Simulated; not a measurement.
# From contact to tunnelling in a linear Be-F chain, part 2 of 5

Wanted: the passage from contact to tunnelling in a linear Be-F chain.

DFT PBE, plane waves, PAW; relaxation of a chain's period (the session's first sound run).

So far. Step 2 (The relaxed wire): The cell's length comes to 3.088 Å with no moment.

## 3. The wire at its relaxed period

This step: DFT PBE, plane waves, PAW; channels and complex bands of a perfect chain.

At the relaxed period the Bloch states of the perfect chain are found at each energy: those that move forward count the open channels, and those that decay describe how a disturbance dies away inside the wire itself. An energy step of 0.035 eV is under the 0.039 eV that the program asks for its thermal average at 300 K.

input.yaml

```yaml
crystal:
  lattice:
    - [7.5, 0.0, 0.0]
    - [0.0, 7.5, 0.0]
    - [0.0, 0.0, 3.0875552777]
  atoms:
    - { symbol: Be, position: [0.5, 0.5, 0.0] }
    - { symbol: F, position: [0.5, 0.5, 0.5] }
kpoints:
  mp_grid: { grid: [1, 1, 26] }
scf:
  occupations: { method: fermi_dirac, width: 0.05 }
hamiltonian:
  xc: pbe
output:
  transmission:
    e_range: [-2, 2]
    de: 0.035
    kmesh: [1, 1]
    reduced_basis: true
    leads: [[0, 0]]
```

On the command line:

```bash
> dft run input.yaml --threads 4 --pin off --max-ram 8192MiB --backend cpu --events-out ev --progress --plain --runs-dir out
```

Numbers of over 12 decimals in the logs are rounded to 6 here.

Output:

```text
[...]
Crystal: 2 atoms, lattice volume = 173.675 Å³
Basis set: ecut = 420 eV, 3395 PW (Γ)
Bands: 9, of which v1, the nominal top of the filled ones, is band 5 counted from 1 (4 counted from 0)
Symmetry: 16 space group operations
[...]
k-points: 14 of 26
[...]
SCF iter   1: F=—  HF=-900.082259 eV  |F-HF|=—  |Δ(HF+E_count)|=         —  Δρ=7.51e-3  dr2=1.47e-1  ethr=1.77e-3  ⟨swp⟩=5.4  Hψ=951  notcnv=0
[...]
SCF iter   7: F=-900.043518 eV  HF=-900.043518 eV  |F-HF|=8.10e-9  |Δ(HF+E_count)|=   4.19e-7  Δρ=1.19e-6  dr2=1.52e-9  ethr=1.11e-9  ⟨swp⟩=5.6  Hψ=552  notcnv=0
SCF 1 converged in 7 iterations: F = -900.043518 eV  dr2 = 1.52e-9
[...]
transmission: 4 of 24 steps passed
transmission: 8 of 24 steps passed
[...]
transmission: 24 of 24 steps passed
SCF converged after 7 iterations
Free energy (F): -900.043518 eV
[...]
Internal energy: -900.041061 eV  (E = F + TS)
E sigma→0 (E₀):  -900.042290 eV
Entropy (-TS):   -0.002457 eV (-1.229 meV/atom)
Fermi energy:    -1.874281 eV
[...]
--- Band table (eV; the first three rows and the last of 14) ---
[...]
--- Transmission ---
  basis      : 497 plane waves across, 4 finite elements along
  points     : 1, standing for a mesh of 1 x 1
  filling    : by the input's occupations and mesh, since the crystals that have channels conduct as metals do. If one of these is a semiconductor, that mesh has misplaced its level
  energies   : 115 from -2.000000 to 1.990000 eV about the Fermi level, 0.035000 eV apart; the leads are filled to 0.000000 eV, and channels, transmission and decay are at -0.005000 eV
  crystal 0  : Be1F1, at the sites [0, 0], period 3.0876 Å: whole cells are its period
    offset         : up to 0.0000 Å between an atom of the period and one for which it stands
    filled         : 5.1 meV over the level at which it is neutral
    channels       : 1.000000e0 a spin
    conductance    : 1.3774e14 S/m² at 300 K; may be off by some 0.0 % by where its bands' edges are placed, 0.0 % from the distance to neutral
```

Wall time 7 s (4 threads of Arm Neoverse V1, shared host); peak memory 0.43 GiB; 24 s of CPU time.

Numbers from this step:

* energy at zero smearing: -900.0423 eV
* channels at the energy nearest the Fermi level, one spin: 1
* conductance of the lead as this run defines it: 1.0000 G₀
* band gap: 0 eV

Table of open channels of the lead, one spin by energy, zero at the Fermi level:

```
energy (eV)  open channels of the lead, one spin
     -1.195                                    0
     -1.090                                    1
     -0.985                                    1
     -0.915                                    1
     -0.810                                    1
     -0.705                                    1
     -0.600                                    1
     -0.495                                    1
     -0.390                                    1
     -0.285                                    1
     -0.215                                    1
     -0.110                                    1
     -0.005                                    1
      0.100                                    1
      0.205                                    1
      0.310                                    1
      0.415                                    1
      0.485                                    1
      0.590                                    1
      0.695                                    1
      0.800                                    1
      0.905                                    1
      1.010                                    1
      1.115                                    1
      1.185                                    1
      1.290                                    1
      1.395                                    1
      1.500                                    3
      1.605                                    3
      1.710                                    3
      1.815                                    1
      1.885                                    1
```

The slowest values at each energy, most degenerate partners merged, listed up to 1.5 1/Å. The Im kz of the slowest decaying states by energy, zero at the Fermi level:

```
energy (eV)  decay 1 (Å⁻¹)  decay 2 (Å⁻¹)  decay 3 (Å⁻¹)  decay 4 (Å⁻¹)
     -2.000          0.442          0.804           1.12           1.19
     -1.790          0.387          0.792           1.09           1.17
     -1.615          0.334          0.781           1.07           1.15
     -1.405          0.256          0.766           1.05           1.13
     -1.195          0.137          0.751           1.02           1.10
     -0.985          0.734          0.992           1.08           1.10
     -0.810          0.719          0.969           1.05           1.08
     -0.600          0.700          0.940           1.03           1.05
     -0.390          0.678          0.911           1.00           1.02
     -0.215          0.659          0.886          0.977          0.987
     -0.005          0.632          0.854          0.948          0.952
      0.205          0.603          0.822          0.914          0.919
      0.415          0.568          0.788          0.873          0.888
      0.590          0.535          0.759          0.835          0.862
      0.800          0.486          0.723          0.786          0.829
      1.010          0.421          0.684          0.729          0.795
      1.185          0.345          0.651          0.672          0.766
      1.395          0.162          0.583          0.608          0.729
      1.605          0.431          0.562          0.690          0.974
      1.815          0.299          0.511          0.649          0.946
```

By hand: the program gives 1.3774 × 10^14 S/m² over the cell's cross-section of 56.25 Å² = 5.625 × 10^-19 m², so one cell conducts 7.748 × 10^-5 S. Divided by G0 = 2e²/h = 7.748 × 10^-5 S this is 1.000 G0, a resistance of 12.9 kΩ.

At the computed energy nearest the Fermi level there are 1 channel a spin, and the thermal average gives 1.000 G₀.

## 4. Transmission, stretch of the bond -0.2 Å

This step: DFT PBE, plane waves, PAW; transmission of a junction in a chain.

System of this step: linear Be-F chain. The cell holds 16 atoms: 8 Be and 8 F. Its edges and angles: a = 7.500 Å, b = 7.500 Å, c = 24.500 Å, α = 90.0°, β = 90.0°, γ = 90.0°. Vacuum lies along a and b. The structure's axis is c.

The cell is now read as a scatterer between two semi-infinite leads, named by two sites one period apart. The scattering states in its self-consistent potential are matched to the leads' states at each energy. One point across is taken, as for a wire in vacuum.

input.yaml

```yaml
crystal:
  lattice:
    - [7.5, 0.0, 0.0]
    - [0.0, 7.5, 0.0]
    - [0.0, 0.0, 24.500442222]
  atoms:
    - { symbol: Be, position: [0.5, 0.5, 0.0] }
    - { symbol: F, position: [0.5, 0.5, 0.063010195] }
    - { symbol: Be, position: [0.5, 0.5, 0.12602039] }
    - { symbol: F, position: [0.5, 0.5, 0.189030585] }
    - { symbol: Be, position: [0.5, 0.5, 0.252040779] }
    - { symbol: F, position: [0.5, 0.5, 0.315050974] }
    - { symbol: Be, position: [0.5, 0.5, 0.378061169] }
    - { symbol: F, position: [0.5, 0.5, 0.441071364] }
    - { symbol: Be, position: [0.5, 0.5, 0.495918441] }
    - { symbol: F, position: [0.5, 0.5, 0.558928636] }
    - { symbol: Be, position: [0.5, 0.5, 0.621938831] }
    - { symbol: F, position: [0.5, 0.5, 0.684949026] }
    - { symbol: Be, position: [0.5, 0.5, 0.747959221] }
    - { symbol: F, position: [0.5, 0.5, 0.810969415] }
    - { symbol: Be, position: [0.5, 0.5, 0.87397961] }
    - { symbol: F, position: [0.5, 0.5, 0.936989805] }
kpoints:
  mp_grid: { grid: [1, 1, 5] }
scf:
  occupations: { method: fermi_dirac, width: 0.05 }
hamiltonian:
  xc: pbe
output:
  transmission:
    e_range: [-2, 2]
    de: 0.035
    kmesh: [1, 1]
    reduced_basis: true
    leads: [[14, 0]]
  dos: { projected: true, e_range: [-4, 3] }
  write_potential: true
  write_density: true
  volumetric_format: npy
```

Output:

```text
[...]
Crystal: 16 atoms, lattice volume = 1378.150 Å³
Basis set: ecut = 420 eV, 26873 PW (Γ)
Bands: 52, of which v1, the nominal top of the filled ones, is band 36 counted from 1 (35 counted from 0)
Symmetry: 8 space group operations
[...]
k-points: 3 of 5 (time reversal used)
[...]
SCF iter   1: F=—  HF=-7200.327056 eV  |F-HF|=—  |Δ(HF+E_count)|=         —  Δρ=7.94e-3  dr2=1.36e0  ethr=1.77e-3  ⟨swp⟩=23.0  Hψ=1558  notcnv=0  defer=2
[...]
SCF iter   8: F=-7200.033938 eV  HF=-7200.033938 eV  |F-HF|=5.41e-9  |Δ(HF+E_count)|=   1.34e-7  Δρ=8.90e-7  dr2=1.53e-8  ethr=1.39e-10  ⟨swp⟩=30.0  Hψ=938  notcnv=0
SCF 1 converged in 8 iterations: F = -7200.033938 eV  dr2 = 1.53e-8
[...]
transmission: 31 of 186 steps passed
transmission: 62 of 186 steps passed
[...]
transmission: 186 of 186 steps passed
WARN: The input density's exchange-correlation potential varies sharply where the density is thin. Do not read a vacuum level from v_tot or v_xc, or from such a field of the output density. On a cell that repeats whose density bears no net charge and no dipole along the vacuum's axis use v_es (v_loc + v_h of the components); under efield.dipole_correction with no amplitude use v_es + v_field, which holds any external [...]
SCF converged after 8 iterations
Free energy (F): -7200.033938 eV
[...]
Internal energy: -7200.001662 eV  (E = F + TS)
E sigma→0 (E₀):  -7200.017800 eV
Entropy (-TS):   -0.032276 eV (-2.017 meV/atom)
Fermi energy:    -1.849993 eV
[...]
--- Band table (eV) ---
  k-point 0: bands = [... 32 lower, -2.9687, -2.6990, -2.6615, -1.8786, -1.8233, -0.6638, -0.5690, -0.4823, ... 12 higher]
  k-point 1: bands = [... 32 lower, -2.9574, -2.7839, -2.5548, -2.0564, -1.6287, -0.8823, -0.4814, -0.4814, ... 12 higher]
  k-point 2: bands = [... 32 lower, -2.9246, -2.8616, -2.4124, -2.2389, -1.3981, -1.1337, -0.4800, -0.4800, ... 12 higher]
--- Transmission ---
  basis      : 497 plane waves across, 31 finite elements along
  points     : 1, standing for a mesh of 1 x 1
[...]
crystal 0  : Be1F1, at the sites [14, 0], period 3.0876 Å, over 24.70 Å; its Hamiltonian steps by up to 41.6 meV: too much for a lead, lay more layers or, if its atoms are ordered, name the step of that order
[...]
filled         : 2.4 meV under the level at which it is neutral
    channels       : 1.000000e0 a spin
[...]
junction   : crystal 0 to crystal 0, -0.29 to 21.12 Å
    transmission   : 9.737592e-1 a spin
    error estimate : 7.100251e-5 a spin from the reduction of the transverse basis, at the most 9.782939e-4 at 1.535000 eV
    conductance    : 1.3410e14 S/m² at 300 K (1.3409e14 on every other energy)
    error estimate : 0.0 % from the energy spacing and 0.0 % from band edges of the leads and from resonances (wavevectors taken as independent; lower de), 0.0 % from the reduction of the transverse basis, 0.1 % from the steps of its leads' Hamiltonians or their offsets (lay more layers), 0.0 % from the distance to neutral
    resistance     : 1.9759e-4 Ω µm² beyond half of each lead's own
```

Elapsed: 31 s, on 4 threads; peak memory 1.4 GiB.

Numbers from this step:

```
energy at zero smearing                                      : -7200.0178 eV
transmission at the energy nearest the Fermi level, one spin : 0.9738
step of the lead's Hamiltonian                               : 41.6 meV
conductance of the junction                                  : 0.9735 G₀
```

The transmission, one spin by energy, zero at the Fermi level:

```
energy (eV)  transmission, one spin
     -2.000                       0
     -1.895                       0
     -1.790                       0
     -1.685                       0
     -1.615                       0
     -1.510                       0
     -1.405                       0
     -1.300                       0
     -1.195                       0
     -1.090                   0.731
     -0.985                   0.954
     -0.915                   0.959
     -0.810                   0.957
     -0.705                   0.956
     -0.600                   0.958
     -0.495                   0.963
     -0.390                   0.968
     -0.285                   0.972
     -0.215                   0.974
     -0.110                   0.975
     -0.005                   0.974
      0.100                   0.971
      0.205                   0.967
      0.310                   0.963
      0.415                   0.958
      0.485                   0.954
      0.590                   0.950
      0.695                   0.948
      0.800                   0.946
      0.905                   0.946
      1.010                   0.947
      1.115                   0.948
      1.185                   0.949
      1.290                   0.951
      1.395                   0.951
      1.500                    1.22
      1.605                    1.17
      1.710                   0.972
      1.815                   0.939
      1.885                   0.932
```

The open channels of the lead, one spin by energy, zero at the Fermi level:

(Unchanged from step 3.)

Projected DOS an atom over height of the atomic layer and energy from the Fermi level. Layers: Be F Be F Be F Be F Be F Be F Be F Be F (hydrogen named only where alone); broadened by a Gaussian of 0.15 eV, since few k-points sample the long cell.

Ten even steps from '_' (0.00 states/eV) to '@' (1.02 states/eV), each cell a mean:
```
--__--__::__..__--__::__..__::__
::__::__--__::__::__::__--__--__
::__--__==__::__--__::__--__==__
::__::__--__::__::__::__--__--__
==__::__--__--__--__--__==__::__
==__::__==__--__--__--__==__::__
--__==__--__==__--__==__--__++__
==__++__==__==__==__++__--__++__
**__**__==__**__==__##__**__++__
@@__%%__%%__@@__##__%%__@@__@@__
##__##__%%..@@__**__##__##__##__
..__..__..__::__..__..__..__..__
________________________________
________________________________
________________________________
________________________________
________________________________
________________________________
________________________________
________________________________
________________________________
________________________________
```
Columns: height of the atomic layer (Å) from 0 to 23.0 (not evenly spaced); rows upwards: energy from the Fermi level (eV) from -3.98 to 1.47.

By hand: the program gives 1.3410 × 10^14 S/m² over the cell's cross-section of 56.25 Å² = 5.625 × 10^-19 m², so one cell conducts 7.543 × 10^-5 S. Divided by G0 = 2e²/h = 7.748 × 10^-5 S this is 0.974 G0, a resistance of 13.3 kΩ.

The conductance is 0.974 G₀, with 1 channel a spin open in the lead. The lead's Hamiltonian steps by 41.6 meV, which the program calls too much for a lead.

(Continued in part 3 of 5.)

[Logs are printed without paths, hosts, clocks, repeated set-up lines and the standing remarks that a program may print on its own settings, such as how far it seeks lower states.]

[Hosts, paths, dates, database ids (printed as entryN), source tags and the programs' standing remarks are cut or masked in the printed files.]
